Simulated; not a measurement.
Below: the electronic bands of C wire along [100], 25 atoms a period, H-terminated.

Level of theory: DFT r2SCAN, plane waves, PAW; bands of a perfect wire at the PBE geometry; PAW set soft_1. Run with cutoff 500 eV, 1×1×17 k-mesh, Fermi-Dirac occupations, smearing width 0.05 eV, PAW set soft 1.

The electronic bands at the labelled points (eV, zero at the Fermi level; v1 is the highest filled band, c1 the lowest empty one):

```csv
point,v4,v3,v2,v1,c1,c2,c3,c4
Γ,-3.00,-2.92,-1.90,-1.90,1.88,2.47,2.47,2.53
halfway,-3.47,-2.94,-2.94,-2.56,2.59,3.14,3.15,3.15
Z,-4.15,-4.11,-3.69,-3.69,4.16,4.56,4.71,4.72
```

What does this show?

On this path the gap is direct, 3.78 eV, with the valence top at Γ and the conduction bottom at Γ. The 120 valence electrons fill 60 bands exactly, which allows a gap.

Run time: 64 s on 8 threads of AMD EPYC 9B45 (Zen 5), shared host (SCF and bands, r2SCAN, H4C5, 45 atoms, k-mesh 1×1×17, cutoff 500 eV).

[Logs are printed without paths, hosts, clocks, repeated set-up lines and the standing remarks that a program may print on its own settings, such as how far it seeks lower states.]

[Hosts, paths, dates, database ids (printed as entryN), source tags and the programs' standing remarks are cut or masked in the printed files.]
